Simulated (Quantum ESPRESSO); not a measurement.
# Simulated XPS, UPS and emission spectra of MnO2, part 17 of 28

What would valence photoemission of MnO2 look like, and what sets its shape?

Quantum ESPRESSO 7.5; DFT, PBE, plane waves, ultrasoft GBRV pseudopotentials, scalar-relativistic (the session's first sound run).

So far. Step 12 (With PBEsol: self-consistent run): The value for the absolute magnetization stays at 6.19 μB, as in step 2 (changed since: PBEsol ultrasoft GBRV and potentials gbrv-PBEsol-1.5). Step 15 (With PBEsol: bands): Of the bands kept, 1 crosses the Fermi level on this path, both spins counted.

## 18. Projected DOS and spectra

Level of this step: DFT, LDA, plane waves, ultrasoft GBRV pseudopotentials, scalar-relativistic (Quantum ESPRESSO).

projwfc.x splits the states by atom and shell, which the spectra need, since each shell has its own cross section.

projwfc.in

```
&projwfc
  prefix = 'pes'
  outdir = './tmp'
  filpdos = 'pes'
  ngauss = 0
  degauss = 0.00735
  DeltaE = 0.05
  Emin = -25.41
  Emax = 22.59
/
```

Command:

```sh
$ OMP_NUM_THREADS=1 mpirun -n 4 projwfc.x -nk 4 -in projwfc.in > projwfc.out
```

The program printed:

```text
[banner, memory and clock lines left out]
Program PROJWFC v.7.5 starts

          URL

     ./tmp/pes.save/

     IMPORTANT: XC functional enforced from input :
     Exchange-correlation= PZ
                           (   1   1   0   0   0   0   0)
     Any further DFT definition will be discarded
     Please, verify this is what you really want

     G-vector sticks info

     Check: negative core charge=   -0.000051

     Gaussian broadening (read from input): ngauss,degauss=   0    0.007350

     Calling projwave ....

  Problem Sizes
  natomwfc =           42
  nbnd     =           45
  nkstot   =          240
  npwx     =         1628
  nkb      =           88

     Atomic states used for projection
     (read from pseudopotential files):

     state #   1: atom   1 (Mn ), wfc  1 (l=0 m= 1)
     state #   2: atom   1 (Mn ), wfc  2 (l=1 m= 1)
     state #   3: atom   1 (Mn ), wfc  2 (l=1 m= 2)
     state #   4: atom   1 (Mn ), wfc  2 (l=1 m= 3)
     state #   5: atom   1 (Mn ), wfc  3 (l=0 m= 1)
     state #   6: atom   1 (Mn ), wfc  4 (l=2 m= 1)
     state #   7: atom   1 (Mn ), wfc  4 (l=2 m= 2)
     state #   8: atom   1 (Mn ), wfc  4 (l=2 m= 3)
     state #   9: atom   1 (Mn ), wfc  4 (l=2 m= 4)
     state #  10: atom   1 (Mn ), wfc  4 (l=2 m= 5)
     state #  11: atom   1 (Mn ), wfc  5 (l=1 m= 1)
     state #  12: atom   1 (Mn ), wfc  5 (l=1 m= 2)
     state #  13: atom   1 (Mn ), wfc  5 (l=1 m= 3)
     state #  14: atom   2 (Mn ), wfc  1 (l=0 m= 1)
     state #  15: atom   2 (Mn ), wfc  2 (l=1 m= 1)
     state #  16: atom   2 (Mn ), wfc  2 (l=1 m= 2)
     state #  17: atom   2 (Mn ), wfc  2 (l=1 m= 3)
     state #  18: atom   2 (Mn ), wfc  3 (l=0 m= 1)
     state #  19: atom   2 (Mn ), wfc  4 (l=2 m= 1)
     state #  20: atom   2 (Mn ), wfc  4 (l=2 m= 2)
     state #  21: atom   2 (Mn ), wfc  4 (l=2 m= 3)
     state #  22: atom   2 (Mn ), wfc  4 (l=2 m= 4)
     state #  23: atom   2 (Mn ), wfc  4 (l=2 m= 5)
     state #  24: atom   2 (Mn ), wfc  5 (l=1 m= 1)
     state #  25: atom   2 (Mn ), wfc  5 (l=1 m= 2)
     state #  26: atom   2 (Mn ), wfc  5 (l=1 m= 3)
     state #  27: atom   3 (O  ), wfc  1 (l=0 m= 1)
     state #  28: atom   3 (O  ), wfc  2 (l=1 m= 1)
     state #  29: atom   3 (O  ), wfc  2 (l=1 m= 2)
     state #  30: atom   3 (O  ), wfc  2 (l=1 m= 3)
     state #  31: atom   4 (O  ), wfc  1 (l=0 m= 1)
     state #  32: atom   4 (O  ), wfc  2 (l=1 m= 1)
     state #  33: atom   4 (O  ), wfc  2 (l=1 m= 2)
     state #  34: atom   4 (O  ), wfc  2 (l=1 m= 3)
     state #  35: atom   5 (O  ), wfc  1 (l=0 m= 1)
     state #  36: atom   5 (O  ), wfc  2 (l=1 m= 1)
     state #  37: atom   5 (O  ), wfc  2 (l=1 m= 2)
     state #  38: atom   5 (O  ), wfc  2 (l=1 m= 3)
     state #  39: atom   6 (O  ), wfc  1 (l=0 m= 1)
     state #  40: atom   6 (O  ), wfc  2 (l=1 m= 1)
     state #  41: atom   6 (O  ), wfc  2 (l=1 m= 2)
     state #  42: atom   6 (O  ), wfc  2 (l=1 m= 3)

 k =   0.0000000000  0.0000000000  0.0000000000
==== e(   1) =   -70.65836 eV ====
     psi = 0.494*[#   1]+0.494*[#  14]+0.004*[#   5]+0.004*[#  18]
    |psi|^2 = 1.000
==== e(   2) =   -70.65548 eV ====
     psi = 0.485*[#   1]+0.485*[#  14]+0.003*[#  29]+0.003*[#  30]+0.003*[#  33]
          +0.003*[#  34]+0.003*[#  37]+0.003*[#  38]+0.003*[#  41]+0.003*[#  42]
          +0.002*[#   5]+0.002*[#  18]
    |psi|^2 = 1.000
==== e(   3) =   -39.79112 eV ====
     psi = 0.491*[#   2]+0.491*[#  15]+0.005*[#  11]+0.005*[#  24]+0.002*[#  28]
          +0.002*[#  32]+0.002*[#  36]+0.002*[#  40]
    |psi|^2 = 1.000
==== e(   4) =   -39.78190 eV ====
     psi = 0.489*[#   2]+0.489*[#  15]+0.009*[#  11]+0.009*[#  24]
    |psi|^2 = 1.000
==== e(   5) =   -39.69378 eV ====
     psi = 0.248*[#   3]+0.248*[#   4]+0.248*[#  16]+0.248*[#  17]+0.001*[#  27]
          +0.001*[#  31]+0.001*[#  35]+0.001*[#  39]
    |psi|^2 = 1.000
==== e(   6) =   -39.69378 eV ====
     psi = 0.248*[#   3]+0.248*[#   4]+0.248*[#  16]+0.248*[#  17]+0.001*[#  27]
          +0.001*[#  31]+0.001*[#  35]+0.001*[#  39]
    |psi|^2 = 1.000
==== e(   7) =   -39.63131 eV ====
     psi = 0.247*[#   3]+0.247*[#   4]+0.247*[#  16]+0.247*[#  17]+0.001*[#  12]
          +0.001*[#  13]+0.001*[#  25]+0.001*[#  26]+0.001*[#  29]+0.001*[#  30]
          +0.001*[#  33]+0.001*[#  34]+0.001*[#  37]+0.001*[#  38]+0.001*[#  41]
          +0.001*[#  42]
    |psi|^2 = 1.000
==== e(   8) =   -39.63131 eV ====
     psi = 0.247*[#   3]+0.247*[#   4]+0.247*[#  16]+0.247*[#  17]+0.001*[#  12]
          +0.001*[#  13]+0.001*[#  25]+0.001*[#  26]+0.001*[#  29]+0.001*[#  30]
          +0.001*[#  33]+0.001*[#  34]+0.001*[#  37]+0.001*[#  38]+0.001*[#  41]
          +0.001*[#  42]
    |psi|^2 = 1.000
==== e(   9) =    -9.38741 eV ====
     psi = 0.191*[#   5]+0.191*[#  18]+0.150*[#  27]+0.150*[#  31]+0.150*[#  35]
          +0.150*[#  39]+0.005*[#   1]+0.005*[#  14]+0.001*[#   6]+0.001*[#  19]

    |psi|^2 = 0.998
==== e(  10) =    -7.46003 eV ====
     psi = 0.206*[#  27]+0.206*[#  31]+0.206*[#  35]+0.206*[#  39]+0.036*[#  10]
          +0.036*[#  23]+0.030*[#   6]+0.030*[#  19]+0.017*[#   5]+0.017*[#  18]
          +0.001*[#  29]+0.001*[#  30]+0.001*[#  33]+0.001*[#  34]+0.001*[#  37]
          +0.001*[#  38]+0.001*[#  41]+0.001*[#  42]
    |psi|^2 = 0.999
==== e(  11) =    -7.02189 eV ====
     psi = 0.197*[#  27]+0.197*[#  31]+0.197*[#  35]+0.197*[#  39]+0.051*[#  12]
          +0.051*[#  13]+0.051*[#  25]+0.051*[#  26]+0.002*[#   3]+0.002*[#   4]
          +0.002*[#  16]+0.002*[#  17]
    |psi|^2 = 0.999
==== e(  12) =    -7.02189 eV ====
     psi = 0.197*[#  27]+0.197*[#  31]+0.197*[#  35]+0.197*[#  39]+0.051*[#  12]
          +0.051*[#  13]+0.051*[#  25]+0.051*[#  26]+0.002*[#   3]+0.002*[#   4]
          +0.002*[#  16]+0.002*[#  17]
    |psi|^2 = 0.999
==== e(  13) =     2.30575 eV ====
     psi = 0.081*[#  29]+0.081*[#  30]+0.081*[#  33]+0.081*[#  34]+0.081*[#  37]
          +0.081*[#  38]+0.081*[#  41]+0.081*[#  42]+0.074*[#  10]+0.074*[#  23]
          +0.050*[#   5]+0.050*[#  18]+0.041*[#   6]+0.041*[#  19]+0.005*[#   1]
          +0.005*[#  14]+0.003*[#  27]+0.003*[#  31]+0.003*[#  35]+0.003*[#  39]

    |psi|^2 = 0.999
==== e(  14) =     2.96624 eV ====
     psi = 0.209*[#   6]+0.209*[#  19]+0.060*[#  29]+0.060*[#  30]+0.060*[#  33]
          +0.060*[#  34]+0.060*[#  37]+0.060*[#  38]+0.060*[#  41]+0.060*[#  42]
          +0.049*[#  10]+0.049*[#  23]
    |psi|^2 = 1.000
==== e(  15) =     3.67314 eV ====
     psi = 0.189*[#   9]+0.189*[#  22]+0.078*[#  29]+0.078*[#  30]+0.078*[#  33]
          +0.078*[#  34]+0.078*[#  37]+0.078*[#  38]+0.078*[#  41]+0.078*[#  42]

    |psi|^2 = 1.000
==== e(  16) =     4.45888 eV ====
[...]
+0.002*[#  40]
[...]
+0.002*[#   5]+0.002*[#  18]
[...]
+0.001*[#  37]+0.001*[#  38]+0.001*[#  41]+0.001*[#  42]
[...]
+0.001*[#  37]+0.001*[#  38]+0.001*[#  41]+0.001*[#  42]
[...]
+0.003*[#  36]+0.003*[#  40]+0.001*[#   1]+0.001*[#  14]
[...]
psi = 0.006*[#   9]+0.006*[#  22]
[...]
+0.001*[#   6]+0.001*[#  19]
[...]
+0.002*[#  36]+0.002*[#  40]
[...]
k =   0.0000000000  0.0000000000  0.2187012083
[...]
psi = 0.480*[#   1]+0.480*[#  14]+0.018*[#  11]+0.018*[#  24]
[...]
+0.003*[#  41]+0.003*[#  42]+0.001*[#  11]+0.001*[#  24]
[...]
psi = 0.248*[#   3]+0.248*[#   4]+0.248*[#  16]+0.248*[#  17]
[...]
psi = 0.248*[#   3]+0.248*[#   4]+0.248*[#  16]+0.248*[#  17]
[...]
psi = 0.247*[#   3]+0.247*[#   4]+0.247*[#  16]+0.247*[#  17]
[...]
psi = 0.247*[#   3]+0.247*[#   4]+0.247*[#  16]+0.247*[#  17]
[...]
+0.010*[#   5]+0.010*[#  18]
[...]
+0.002*[#  27]+0.002*[#  31]+0.002*[#  35]+0.002*[#  39]
[...]
+0.002*[#  27]+0.002*[#  31]+0.002*[#  35]+0.002*[#  39]
[...]
+0.002*[#  27]+0.002*[#  31]+0.002*[#  35]+0.002*[#  39]
[...]
+0.004*[#  11]+0.004*[#  24]+0.004*[#  10]+0.004*[#  23]
[...]
+0.003*[#  41]+0.003*[#  42]+0.002*[#  11]+0.002*[#  24]
[...]
+0.002*[#  11]+0.002*[#  24]+0.001*[#   5]+0.001*[#  18]
[...]
+0.004*[#  12]+0.004*[#  13]+0.004*[#  25]+0.004*[#  26]
[...]
psi = 0.005*[#   9]+0.005*[#  22]
[...]
k =   0.0000000000  0.0000000000  0.3280518124
[...]
psi = 0.474*[#   1]+0.474*[#  14]+0.023*[#  11]+0.023*[#  24]
[...]
psi = 0.494*[#   2]+0.494*[#  15]+0.002*[#   5]+0.002*[#  18]
[...]
psi = 0.248*[#   3]+0.248*[#   4]+0.248*[#  16]+0.248*[#  17]
[...]
psi = 0.248*[#   3]+0.248*[#   4]+0.248*[#  16]+0.248*[#  17]
[...]
psi = 0.247*[#   3]+0.247*[#   4]+0.247*[#  16]+0.247*[#  17]
[...]
psi = 0.247*[#   3]+0.247*[#   4]+0.247*[#  16]+0.247*[#  17]
[...]
psi = 0.004*[#   9]+0.004*[#  22]
[...]
k =   0.0000000000  0.0000000000  0.4374024166
[...]
psi = 0.494*[#   2]+0.494*[#  15]+0.002*[#   5]+0.002*[#  18]
[...]
psi = 0.247*[#   3]+0.247*[#   4]+0.247*[#  16]+0.247*[#  17]
[...]
psi = 0.247*[#   3]+0.247*[#   4]+0.247*[#  16]+0.247*[#  17]
[...]
psi = 0.003*[#   9]+0.003*[#  22]
[...]
k =   0.0000000000  0.0000000000  0.5467530207
[...]
psi = 0.247*[#   3]+0.247*[#   4]+0.247*[#  16]+0.247*[#  17]
[...]
psi = 0.247*[#   3]+0.247*[#   4]+0.247*[#  16]+0.247*[#  17]
[...]
psi = 0.002*[#   9]+0.002*[#  22]
[...]
k =   0.0000000000  0.0000000000  0.6561036249
[...]
psi = 0.492*[#   2]+0.492*[#  15]+0.002*[#  11]+0.002*[#  24]
[...]
psi = 0.247*[#   3]+0.247*[#   4]+0.247*[#  16]+0.247*[#  17]
[...]
psi = 0.247*[#   3]+0.247*[#   4]+0.247*[#  16]+0.247*[#  17]
[...]
k =   0.0000000000  0.0000000000 -0.7654542290
[...]
psi = 0.247*[#   3]+0.247*[#   4]+0.247*[#  16]+0.247*[#  17]+0.002
[... cut ...]
[...]
+0.003*[#  36]+0.003*[#  40]
[...]
+0.003*[#  36]+0.003*[#  40]
[...]
+0.001*[#   1]+0.001*[#  14]
[...]
+0.001*[#   1]+0.001*[#  14]
[...]
k =  -0.5000000000 -0.5000000000  0.2187012083
[...]
+0.001*[#  41]+0.001*[#  42]
[...]
+0.001*[#  41]+0.001*[#  42]
[...]
+0.001*[#  32]+0.001*[#  36]+0.001*[#  40]
[...]
+0.001*[#  32]+0.001*[#  36]+0.001*[#  40]
[...]
+0.002*[#  13]+0.002*[#  25]+0.002*[#  26]
[...]
+0.002*[#  13]+0.002*[#  25]+0.002*[#  26]
[...]
+0.001*[#  13]+0.001*[#  25]+0.001*[#  26]
[...]
+0.001*[#  13]+0.001*[#  25]+0.001*[#  26]
[...]
+0.001*[#  41]+0.001*[#  42]
[...]
+0.001*[#  41]+0.001*[#  42]
[...]
+0.002*[#  17]
[...]
+0.002*[#  17]
[...]
+0.003*[#  40]
[...]
+0.003*[#  40]
[...]
+0.001*[#   6]+0.001*[#  15]+0.001*[#  19]
[...]
+0.001*[#   6]+0.001*[#  15]+0.001*[#  19]
[...]
+0.002*[#  41]+0.002*[#  42]+0.001*[#  11]+0.001*[#  24]
[...]
+0.002*[#  41]+0.002*[#  42]+0.001*[#  11]+0.001*[#  24]
[...]
+0.003*[#  26]
[...]
+0.003*[#  26]
[...]
+0.007*[#   5]+0.007*[#  18]+0.001*[#  11]+0.001*[#  24]
[...]
+0.007*[#   5]+0.007*[#  18]+0.001*[#  11]+0.001*[#  24]
[...]
+0.001*[#  12]+0.001*[#  13]+0.001*[#  25]+0.001*[#  26]
    |psi|^2 = 0.991
==== e(  34) =    14.37450 eV ====
     psi = 0.149*[#   7]+0.149*[#   8]+0.149*[#  20]+0.149*[#  21]+0.082*[#  28]
[...]
+0.001*[#  12]+0.001*[#  13]+0.001*[#  25]+0.001*[#  26]
    |psi|^2 = 0.991
==== e(  35) =    22.08427 eV ====
     psi = 0.147*[#  12]+0.147*[#  13]+0.147*[#  25]+0.147*[#  26]+0.039*[#  27]
[...]
|psi|^2 = 0.927
==== e(  36) =    22.08427 eV ====
     psi = 0.147*[#  12]+0.147*[#  13]+0.147*[#  25]+0.147*[#  26]+0.039*[#  27]
[...]
|psi|^2 = 0.927
==== e(  37) =    23.44110 eV ====
     psi = 0.293*[#   5]+0.293*[#  18]+0.045*[#  11]+0.045*[#  24]+0.034*[#  27]
[...]
+0.002*[#   6]+0.002*[#  10]+0.002*[#  19]+0.002*[#  23]
    |psi|^2 = 0.940
==== e(  38) =    23.44110 eV ====
     psi = 0.293*[#   5]+0.293*[#  18]+0.045*[#  11]+0.045*[#  24]+0.034*[#  27]
          +0.034*[#  31]+0.034*[#  35]+0.034*[#  39]+0.014*[#  29]+0.014*[#  30]
          +0.014*[#  33]+0.014*[#  34]+0.014*[#  37]+0.014*[#  38]+0.014*[#  41]
          +0.014*[#  42]+0.003*[#  28]+0.003*[#  32]+0.003*[#  36]+0.003*[#  40]
          +0.002*[#   6]+0.002*[#  10]+0.002*[#  19]+0.002*[#  23]
    |psi|^2 = 0.940
==== e(  39) =    25.51311 eV ====
     psi = 0.015*[#  12]+0.015*[#  13]+0.015*[#  25]+0.015*[#  26]+0.002*[#  28]
          +0.002*[#  32]+0.002*[#  36]+0.002*[#  40]+0.002*[#  27]+0.002*[#  31]
          +0.002*[#  35]+0.002*[#  39]+0.001*[#   7]+0.001*[#   8]+0.001*[#  20]
          +0.001*[#  21]
    |psi|^2 = 0.085
==== e(  40) =    25.51311 eV ====
     psi = 0.015*[#  12]+0.015*[#  13]+0.015*[#  25]+0.015*[#  26]+0.002*[#  28]
          +0.002*[#  32]+0.002*[#  36]+0.002*[#  40]+0.002*[#  27]+0.002*[#  31]
          +0.002*[#  35]+0.002*[#  39]+0.001*[#   7]+0.001*[#   8]+0.001*[#  20]
          +0.001*[#  21]
    |psi|^2 = 0.085
==== e(  41) =    27.49808 eV ====
     psi = 0.201*[#  12]+0.201*[#  13]+0.201*[#  25]+0.201*[#  26]+0.006*[#  29]
          +0.006*[#  30]+0.006*[#  33]+0.006*[#  34]+0.006*[#  37]+0.006*[#  38]
          +0.006*[#  41]+0.006*[#  42]+0.002*[#   3]+0.002*[#   4]+0.002*[#
```

It took 3.7 s on 4 MPI ranks of Arm Neoverse V2, shared host.

Numbers from this step:

| Item | Value |
| --- | --- |
| share of occupied states in no projected shell | 0.0016 of the occupied states in the window |
| DOS at the Fermi level | 2.520 states/eV/cell |

Side by side:

```
                               quantity  this run  base run  difference
DOS at the Fermi level (states/eV/cell)    2.5204    0.5387        1.98
```

(Part 17 of 28 ends here.)

[Logs are printed without paths, hosts, clocks, repeated set-up lines and the standing remarks that a program may print on its own settings, such as how far it seeks lower states.]

[Hosts, paths, dates, database ids (printed as entryN), source tags and the programs' standing remarks are cut or masked in the printed files.]

[Maps of the electrostatic potential energy from the unnamed code leave out the sawtooth potential of an applied field or a dipole correction, so their vacuum need not be flat; work functions include it.]

[Peak lists hold at most the 14 tallest peaks of each spectrum; further lines can be left out.]
